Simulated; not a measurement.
# The stack of 1T-ZrS2 under 1T-PdSSe, shifted by two thirds of the diagonal between two gates, part 2 of 3

How do the bands of the stack of 1T-ZrS2 under 1T-PdSSe, shifted by two thirds of the diagonal follow a displacement field between two gates?

Plane-wave DFT, PBE-D3(BJ), built-in PAW.

So far. Step 2 (Relaxation): The lattice constant a goes from 3.660 to 3.621 Å.

## Step 3: Gated layer, displacement field 0

The slab is cut off from its images along the normal. Two sheets of opposite charge stand for the gates, so the stack stays neutral in a displacement field; barriers ahead of the sheets keep electrons from leaking to them. The uncharged case sets the zero.

The cell differs from the one that the last finished run ended in (c 40.771 → 47.386 Å).

The input, input.yaml:

```yaml
crystal:
  lattice:
    - [3.6209188133, 0.0, 0.0]
    - [-1.8104594066, 3.1358076773, 0.0]
    - [0.0, 0.0, 47.3861306866]
  atoms:
    - { symbol: S, position: [0.6666666667, 0.3333333333, 0.406237009] }
    - { symbol: Zr, position: [0.0, 0.0, 0.4372994619] }
    - { symbol: S, position: [0.3333333333, 0.6666666667, 0.4683155748] }
    - { symbol: Se, position: [0.3333333333, 0.6666666667, 0.5397065384] }
    - { symbol: Pd, position: [0.6666666667, 0.3333333333, 0.5681580412] }
    - { symbol: S, position: [0.0, 0.0, 0.593762991] }
  periodic: [true, true, false]
  symmetry: { detect: true }
kpoints:
  mp_grid: { grid: [24, 24, 1] }
  band_path:
    path: [[0, 0, 0], [0.5, 0, 0], [0.33333333, 0.33333333, 0], [0, 0, 0]]
    npoints: 16
hamiltonian:
  xc: pbe
  dispersion: d3bj
scf:
  occupations: { method: fermi_dirac, width: 0.02585 }
  convergence: { dr2_threshold: 1.0e-10 }
output:
  forces: true
  eigenvalues: true
  dos: { projected: true, e_range: [-3, 3], de: 0.01 }
  write_potential: true
  write_density: true
  volumetric_format: npy
  elf: true
external_charges:
  - { charge: 0, barrier: 10, axis: 3, height: 32.636, sigma: 0.25 }
  - { charge: 0, barrier: 10, axis: 3, height: 14.75, sigma: 0.25 }
```

The run is started by

```sh
$ dft run input.yaml --threads 4 --pin off --max-ram 6144MiB --backend cpu --events-out ev --progress --plain --runs-dir out
```

Numbers of over 12 decimals in the logs are rounded to 6 here.

Output:

```text
[...]
Crystal: 6 atoms, lattice volume = 538.046 Å³
Basis set: ecut = 420 eV, 10371 PW (Γ), exchange–correlation on 50×50×640 points (8 copies of the dense FFT grid, shifted against one another)
Bands: 39, of which v1, the nominal top of the filled ones, is band 32 counted from 1 (31 counted from 0)
Symmetry: 6 space group operations
[...]
k-points: 61 of 576 (time reversal used)
[...]
SCF iter   1: F=—  HF=-19339.002860 eV  |F-HF|=—  |Δ(HF+E_count)|=         —  Δρ=1.27e-3  dr2=1.00e-1  ethr=1.77e-3  ⟨swp⟩=17.6  Hψ=19420  notcnv=0  defer=6
[...]
SCF iter  14: F=-19338.993605 eV  HF=-19338.993605 eV  |F-HF|=1.13e-10  |Δ(HF+E_count)|=   1.14e-9  Δρ=4.62e-8  dr2=1.33e-11  ethr=1.00e-12  ⟨swp⟩=20.7  Hψ=18619  notcnv=0
SCF 1 converged in 14 iterations: F = -19338.993605 eV  dr2 = 1.33e-11
[...]
NSCF: frozen V_eff on 49 k-points
WARN: The output density's exchange-correlation potential varies sharply where the density is thin. Do not read a vacuum level from v_tot or v_xc, or from such a field of the output density. On a cell that repeats whose density bears no net charge and no dipole along the vacuum's axis use v_es (v_loc + v_h of the components); under efield.dipole_correction with no amplitude use v_es + v_field, which holds any externa [...]
SCF converged after 14 iterations
Free energy (F): -19338.993605 eV
[...]
Internal energy: -19338.993573 eV  (E = F + TS)
E sigma→0 (E₀):  -19338.993589 eV
Entropy (-TS):   -0.000032 eV (-0.005 meV/atom)
Fermi energy:    -5.800924 eV
[...]
--- Forces (eV/Å), atoms and charges each counted from 1 ---
  atom   1  S      0.00000000     0.00000000    -0.00105568
  atom   2  Zr    -0.00000000    -0.00000000     0.00674445
  atom   3  S      0.00000000    -0.00000000    -0.00595558
  atom   4  Se     0.00000000     0.00000000     0.00415919
  atom   5  Pd     0.00000000    -0.00000000    -0.00560817
  atom   6  S     -0.00000000    -0.00000000     0.00160622
  external charge   1     0.00000000     0.00000000     0.00028696
  external charge   2     0.00000000     0.00000000    -0.00017755
  max |Σ_I F_I| component, the external charges' with the atoms': 1.63e-7 eV/Å
--- Band table (eV; the first three rows and the last of 61) ---
  k-point 0: bands = [... 28 lower, -6.6657, -6.4188, -5.9828, -5.9828, -4.9645, -4.9645, -4.0721, -3.6043, ... 3 higher]
  k-point 1: bands = [... 28 lower, -6.7248, -6.3915, -6.0187, -5.9879, -4.9355, -4.8935, -4.0447, -3.7149, ... 3 higher]
  k-point 2: bands = [... 28 lower, -6.8733, -6.3210, -6.1021, -6.0072, -4.8998, -4.7108, -4.0109, -3.9536, ... 3 higher]
  k-point 60: bands = [... 28 lower, -8.3201, -8.1267, -7.2811, -7.1468, -4.8973, -4.4637, -4.1487, -3.4993, ... 3 higher]
```

It took 74 s on 4 threads of Arm Neoverse V2, shared host; peak memory 1.6 GiB.

This step gave:

* gap along the path: 0.3364 eV
* smallest direct gap along the path: 0.9353 eV
* gap, the smaller of path and mesh: 0.3364 eV
* potential beyond the upper barrier and gate, less the barrier, from the Fermi level: 6.067 eV

Running mean over a fixed 2.5 Å (it still follows the layers) of the planar mean; beyond a gate it holds the 10 eV model barrier. Table of electron's electrostatic potential energy less the Fermi level by z:

z (Å), electron's electrostatic potential energy less the Fermi level (eV) and a bar from the least value:
```
        4       15.5 #############################
        6       15.5 #############################
        8       15.5 #############################
       10       15.5 #############################
       12       15.5 #############################
       14       13.5 ###########################
       16        5.9 ##################
       18        2.5 ##############
       20       -8.6 
       22       -5.5 ####
       24        2.6 ##############
       26       -5.5 ####
       28       -4.6 #####
       30        5.3 #################
       32        8.5 #####################
       34       15.8 ##############################
       36       16.1 ##############################
       38       16.1 ##############################
       40       16.1 ##############################
       42       16.1 ##############################
```

The density of states has structure finer than the step of the table below, so its rows give means over 0.1 eV, whole bins alone (the curve runs from -3 to 2.14 eV). Peaks (eV: height): -2.86: 11.4, -2.40: 9.80, -1.62: 9.46, -1.50: 8.63, 0.94: 9.67, 1.17: 11.5, 1.59: 14.1.

The density of states by energy, zero at the Fermi level of the run, which the smearing sets inside the gap; means over each step:

energy (eV), density of states (states/eV a cell) and a bar:
```
     -2.9        5.4 ###################
     -2.8        4.1 ###############
     -2.7        4.5 ################
     -2.6        3.6 #############
     -2.5        6.0 #####################
     -2.4        8.3 ##############################
     -2.3        6.7 ########################
     -2.2        5.6 ####################
     -2.1        6.4 #######################
     -2.0        5.9 #####################
     -1.9        4.9 ##################
     -1.8        4.1 ##############
     -1.7        4.3 ###############
     -1.6        7.6 ###########################
     -1.5        6.9 #########################
     -1.4        4.3 ###############
     -1.3        4.2 ###############
     -1.2        4.0 ##############
     -1.1        3.2 ############
     -1.0        3.0 ###########
     -0.9        2.8 ##########
     -0.8        2.5 #########
     -0.7        2.5 #########
     -0.6        2.9 ##########
     -0.5        3.2 ###########
     -0.4        2.1 ########
     -0.3        4.2 ###############
     -0.2        2.4 ########
     -0.1        0.0 
      0.0        0.0 
      0.1        0.0 
      0.2        0.9 ###
      0.3        1.2 ####
      0.4        1.3 #####
      0.5        1.4 #####
      0.6        1.5 #####
      0.7        1.6 ######
      0.8        1.9 #######
      0.9        7.5 ###########################
      1.0        4.8 #################
      1.1        3.3 ############
      1.2        6.6 #######################
      1.3        3.4 ############
      1.4        3.9 ##############
      1.5        3.9 ##############
      1.6        8.4 ##############################
      1.7        4.9 #################
      1.8        4.6 ################
      1.9        5.4 ###################
      2.0        2.3 ########
```

Projected DOS per atom over height of the atomic layer and energy from the Fermi level. Layers: S Zr S Se Pd S from below.

Ten even steps from '_' (0.00 states/eV) to '@' (2.94 states/eV), each cell a mean:
```
__==__..__..
__--__==::--
__==__++--==
__--__--::::
__++__--::--
__**__::::--
__--________
__--________
__..________
____________
______==__++
______--..--
______::..--
______::::--
..__..----==
--__--==--==
--__--::::--
++..++..::..
++..==::==::
--..::==@@::
::....__**..
++::==__==__
```
Columns: height of the atomic layer (Å) from 19.2 to 28.1 (not evenly spaced); rows upwards: energy from the Fermi level (eV) from -2.98 to 2.12.

Electronic bands along the path, in eV, zero at the Fermi level of the run, which the smearing sets inside the gap:

| point | band 29 | band 30 | band 31 | band 32 | band 33 | band 34 | band 35 | band 36 |
| --- | --- | --- | --- | --- | --- | --- | --- | --- |
| Γ | -0.86 | -0.62 | -0.18 | -0.18 | 0.84 | 0.84 | 1.73 | 2.20 |
| halfway | -1.55 | -0.98 | -0.66 | -0.42 | 0.54 | 0.87 | 1.86 | 2.04 |
| M | -2.01 | -1.93 | -1.78 | -1.46 | 0.15 | 1.70 | 1.95 | 2.66 |
| halfway | -2.59 | -2.20 | -1.49 | -1.28 | 0.89 | 1.21 | 1.63 | 2.57 |
| K | -2.52 | -2.33 | -1.48 | -1.35 | 0.90 | 1.34 | 1.65 | 2.30 |
| halfway | -1.59 | -1.18 | -1.06 | -0.30 | 1.07 | 1.19 | 1.30 | 1.57 |
| Γ | -0.86 | -0.62 | -0.18 | -0.18 | 0.84 | 0.84 | 1.73 | 2.20 |

Electrostatic potential energy in the ca plane at fractional y = 0.000, with atoms of Zr and S within 0.2 Å of it. With pseudopotentials it is smooth inside the atoms' cores, unlike the true potential.

Values in eV, 5 rows by 16 columns, each cell a mean:
```
  0   0  -1  -6 -35 -37  -7  -1  -1  -2  -2 -13 -37  -8   0   0
  0   0  -1  -5 -11 -12  -5  -2  -1  -5  -6  -7  -7  -1   0   0
  0   0  -2  -7  -6  -6  -7  -2  -2  -8 -10  -9  -3   0   0   0
  0   0  -1  -5 -17 -18  -5  -1  -1  -4  -5  -7 -13  -2   0   0
  0   0  -1  -7 -39 -40  -8  -1  -1  -2  -2 -17 -40 -10   0   0
```
Columns run along c (16.0 Å, from fractional 0.34 to 0.67 of the cell; values clipped at the 3rd and 97th percentile), rows up along a (3.6 Å). Atoms in or near the plane, at fractional coordinates: Zr at (0.44, 0.00), S at (0.59, 0.00).

ELF in the ca plane at fractional y = 0.000, with atoms of Zr and S within 0.2 Å of it. It is the smooth field of the valence electrons, not physical close to the nuclei.

Values, 5 rows by 16 columns, each cell a mean:
```
0.00 0.00 0.06 0.15 0.57 0.60 0.15 0.06 0.02 0.09 0.10 0.55 0.62 0.85 0.35 0.03
0.00 0.05 0.38 0.65 0.30 0.28 0.65 0.32 0.16 0.54 0.36 0.28 0.55 0.39 0.08 0.00
0.00 0.09 0.56 0.78 0.45 0.41 0.78 0.45 0.24 0.71 0.48 0.22 0.17 0.05 0.01 0.00
0.00 0.03 0.28 0.53 0.32 0.32 0.52 0.24 0.11 0.41 0.29 0.35 0.70 0.57 0.15 0.01
0.00 0.00 0.03 0.09 0.59 0.59 0.10 0.03 0.01 0.04 0.07 0.57 0.46 0.88 0.40 0.03
```
Columns run along c (16.0 Å, from fractional 0.34 to 0.67 of the cell), rows up along a (3.6 Å). Atoms in or near the plane, at fractional coordinates: Zr at (0.44, 0.00), S at (0.59, 0.00).

Valence density in the ca plane at fractional y = 0.000, with atoms of Zr and S within 0.2 Å of it. It is the smooth field of the valence electrons, not physical close to the nuclei.

Values in e/Å³, 5 rows by 16 columns, each cell a mean:
```
0.0 0.0 0.0 0.1 2.0 2.2 0.1 0.0 0.0 0.1 0.1 0.5 0.9 0.4 0.0 0.0
0.0 0.0 0.1 0.3 0.3 0.3 0.3 0.1 0.0 0.2 0.3 0.3 0.3 0.1 0.0 0.0
0.0 0.0 0.1 0.4 0.2 0.2 0.4 0.1 0.1 0.3 0.5 0.4 0.1 0.0 0.0 0.0
0.0 0.0 0.0 0.2 0.5 0.6 0.2 0.1 0.0 0.2 0.2 0.4 0.5 0.1 0.0 0.0
0.0 0.0 0.0 0.1 2.4 2.6 0.1 0.0 0.0 0.0 0.1 0.5 0.8 0.4 0.0 0.0
```
Columns run along c (16.0 Å, from fractional 0.34 to 0.67 of the cell), rows up along a (3.6 Å). Atoms in or near the plane, at fractional coordinates: Zr at (0.44, 0.00), S at (0.59, 0.00).

The gap, the smaller of path and mesh, is 0.336 eV.

## Step 4: Gated layer, displacement field 0.543 V/nm

Changes to input.yaml since step 3:

```diff
@@ -28,3 +28,2 @@
   eigenvalues: true
-  dos: { projected: true, e_range: [-3, 3], de: 0.01 }
   write_potential: true
@@ -32,5 +31,6 @@
   volumetric_format: npy
-  elf: true
 external_charges:
   - { charge: 0, barrier: 10, axis: 3, height: 32.636, sigma: 0.25 }
+  - { charge: -0.003406, axis: 3, height: 34.136, sigma: 0.5 }
   - { charge: 0, barrier: 10, axis: 3, height: 14.75, sigma: 0.25 }
+  - { charge: 0.003406, axis: 3, height: 13.25, sigma: 0.5 }
```

Output:

```text
[...]
Crystal: 6 atoms, lattice volume = 538.046 Å³
Basis set: ecut = 420 eV, 10371 PW (Γ), exchange–correlation on 50×50×640 points (8 copies of the dense FFT grid, shifted against one another)
Bands: 39, of which v1, the nominal top of the filled ones, is band 32 counted from 1 (31 counted from 0)
Symmetry: 6 space group operations
[...]
k-points: 61 of 576 (time reversal used)
[...]
SCF iter   1: F=—  HF=-19347.422447 eV  |F-HF|=—  |Δ(HF+E_count)|=         —  Δρ=1.02e-1  dr2=3.90e2  ethr=3.10e-3  ⟨swp⟩=17.0  Hψ=18907  notcnv=0
[...]
SCF iter  20: F=-19338.990838 eV  HF=-19338.990838 eV  |F-HF|=1.02e-10  |Δ(HF+E_count)|=  6.40e-10  Δρ=8.76e-8  dr2=6.40e-11  ethr=1.00e-12  ⟨swp⟩=23.7  Hψ=23698  notcnv=0
SCF 1 converged in 20 iterations: F = -19338.990838 eV  dr2 = 6.40e-11
[...]
SCF converged after 20 iterations
Free energy (F): -19338.990838 eV
[...]
Internal energy: -19338.990774 eV  (E = F + TS)
E sigma→0 (E₀):  -19338.990806 eV
Entropy (-TS):   -0.000064 eV (-0.011 meV/atom)
Fermi energy:    -5.798773 eV
[...]
--- Forces (eV/Å), atoms and charges each counted from 1 ---
  atom   1  S     -0.00000000     0.00000000    -0.01163491
  atom   2  Zr    -0.00000000    -0.00000000     0.02477418
  atom   3  S     -0.00000000    -0.00000000    -0.01269380
  atom   4  Se     0.00000000     0.00000000     0.00490062
  atom   5  Pd     0.00000000    -0.00000000    -0.00656721
  atom   6  S     -0.00000000    -0.00000000     0.00114306
  external charge   1     0.00000000     0.00000000     0.00026799
  external charge   2     0.00000000     0.00000000    -0.00009245
  external charge   3     0.00000000     0.00000000    -0.00018991
  external charge   4     0.00000000     0.00000000     0.00009243
  max |Σ_I F_I| component, the external charges' with the atoms': 2.83e-9 eV/Å
--- Band table (eV; the first three rows and the last of 61) ---
  k-point 0: bands = [... 28 lower, -6.6854, -6.3992, -5.9594, -5.9594, -4.9833, -4.9833, -4.0916, -3.5812, ... 3 higher]
  k-point 1: bands = [... 28 lower, -6.7445, -6.3726, -5.9950, -5.9645, -4.9544, -4.9124, -4.0643, -3.6918, ... 3 higher]
  k-point 2: bands = [... 28 lower, -6.8930, -6.3041, -6.0774, -5.9838, -4.9187, -4.7297, -4.0001, -3.9608, ... 3 higher]
  k-point 60: bands = [... 28 lower, -8.3403, -8.1026, -7.2615, -7.1220, -4.8743, -4.4420, -4.1675, -3.5191, ... 3 higher]
```

It took 87 s on 4 threads; peak memory 1.5 GiB.

Numbers from this step:

- gap along the path: 0.2943 eV
- smallest direct gap along the path: 0.9053 eV
- gap, the smaller of path and mesh: 0.2943 eV
- potential beyond the upper barrier and gate, less the barrier, from the Fermi level: 6.359 eV

The electronic bands at the labelled points (eV, zero at the Fermi level of the run, which the smearing sets inside the gap):

```csv
point,band 29,band 30,band 31,band 32,band 33,band 34,band 35,band 36
Γ,-0.89,-0.60,-0.16,-0.16,0.82,0.82,1.71,2.22
halfway,-1.56,-0.96,-0.64,-0.41,0.53,0.88,1.88,2.02
M,-2.00,-1.92,-1.79,-1.44,0.13,1.72,1.98,2.64
halfway,-2.57,-2.22,-1.48,-1.25,0.87,1.24,1.64,2.55
K,-2.54,-2.30,-1.46,-1.32,0.92,1.36,1.63,2.28
halfway,-1.60,-1.16,-1.04,-0.28,1.08,1.20,1.30,1.56
Γ,-0.89,-0.60,-0.16,-0.16,0.82,0.82,1.71,2.22
```

The gap, the smaller of path and mesh, is 0.294 eV.

## Step 5: Gated layer, displacement field 1.09 V/nm

Changes to input.yaml since step 4:

```diff
@@ -33,4 +33,4 @@
   - { charge: 0, barrier: 10, axis: 3, height: 32.636, sigma: 0.25 }
-  - { charge: -0.003406, axis: 3, height: 34.136, sigma: 0.5 }
+  - { charge: -0.006813, axis: 3, height: 34.136, sigma: 0.5 }
   - { charge: 0, barrier: 10, axis: 3, height: 14.75, sigma: 0.25 }
-  - { charge: 0.003406, axis: 3, height: 13.25, sigma: 0.5 }
+  - { charge: 0.006813, axis: 3, height: 13.25, sigma: 0.5 }
```

Output:

```text
[...]
Crystal: 6 atoms, lattice volume = 538.046 Å³
Basis set: ecut = 420 eV, 10371 PW (Γ), exchange–correlation on 50×50×640 points (8 copies of the dense FFT grid, shifted against one another)
Bands: 39, of which v1, the nominal top of the filled ones, is band 32 counted from 1 (31 counted from 0)
Symmetry: 6 space group operations
[...]
k-points: 61 of 576 (time reversal used)
[...]
--- Band table (eV; the first three rows and the last of 61) ---
  k-point 0: bands = [... 28 lower, -6.7045, -6.3802, -5.9374, -5.9374, -5.0015, -5.0015, -4.1106, -3.5593, ... 3 higher]
  k-point 1: bands = [... 28 lower, -6.7636, -6.3543, -5.9727, -5.9424, -4.9726, -4.9305, -4.0833, -3.6699, ... 3 higher]
  k-point 2: bands = [... 28 lower, -6.9121, -6.2879, -6.0539, -5.9617, -4.9369, -4.7480, -4.0077, -3.9502, ... 3 higher]
  k-point 60: bands = [... 28 lower, -8.3598, -8.0798, -7.2430, -7.0986, -4.8526, -4.4216, -4.1855, -3.5382, ... 3 higher]
[key lines of the parts left out:]
SCF converged after 20 iterations
Free energy (F): -19338.986172 eV
Fermi energy:    -5.796880 eV
```

The job ended after 87 s (4 threads; peak memory 1.5 GiB).

The gap, the smaller of path and mesh, is 0.254 eV.

## Step 6: Gated layer, displacement field 2.17 V/nm

Changes to input.yaml since step 5:

```diff
@@ -28,2 +28,3 @@
   eigenvalues: true
+  dos: { projected: true, e_range: [-3, 3], de: 0.01 }
   write_potential: true
@@ -31,6 +32,7 @@
   volumetric_format: npy
+  elf: true
 external_charges:
   - { charge: 0, barrier: 10, axis: 3, height: 32.636, sigma: 0.25 }
-  - { charge: -0.006813, axis: 3, height: 34.136, sigma: 0.5 }
+  - { charge: -0.013625, axis: 3, height: 34.136, sigma: 0.5 }
   - { charge: 0, barrier: 10, axis: 3, height: 14.75, sigma: 0.25 }
-  - { charge: 0.006813, axis: 3, height: 13.25, sigma: 0.5 }
+  - { charge: 0.013625, axis: 3, height: 13.25, sigma: 0.5 }
```

Output:

```text
[...]
Crystal: 6 atoms, lattice volume = 538.046 Å³
Basis set: ecut = 420 eV, 10371 PW (Γ), exchange–correlation on 50×50×640 points (8 copies of the dense FFT grid, shifted against one another)
Bands: 39, of which v1, the nominal top of the filled ones, is band 32 counted from 1 (31 counted from 0)
Symmetry: 6 space group operations
[...]
k-points: 61 of 576 (time reversal used)
[...]
--- Band table (eV; the first three rows and the last of 61) ---
  k-point 0: bands = [... 28 lower, -6.7390, -6.3455, -5.8991, -5.8991, -5.0337, -5.0337, -4.1449, -3.5214, ... 3 higher]
  k-point 1: bands = [... 28 lower, -6.7980, -6.3211, -5.9339, -5.9041, -5.0049, -4.9628, -4.1176, -3.6319, ... 3 higher]
  k-point 2: bands = [... 28 lower, -6.9465, -6.2587, -6.0127, -5.9234, -4.9694, -4.7804, -4.0378, -3.9166, ... 3 higher]
  k-point 60: bands = [... 28 lower, -8.3953, -8.0400, -7.2107, -7.0575, -4.8147, -4.3864, -4.2175, -3.5727, ... 3 higher]
[key lines of the parts left out:]
SCF converged after 21 iterations
Free energy (F): -19338.971184 eV
Fermi energy:    -5.793873 eV
```

Run time: 89 s. Hardware: 4 threads; peak memory 1.6 GiB; 5.9 min of CPU time.

The gap, the smaller of path and mesh, is 0.183 eV.

[end of part 2 of 3]

[Logs are printed without paths, hosts, clocks, repeated set-up lines and the standing remarks that a program may print on its own settings, such as how far it seeks lower states.]

[Hosts, paths, dates, database ids (printed as entryN), source tags and the programs' standing remarks are cut or masked in the printed files.]

[Maps of the electrostatic potential energy from the program leave out the sawtooth potential of an applied field or a dipole correction, so their vacuum need not be flat; planar profiles and work functions include it.]
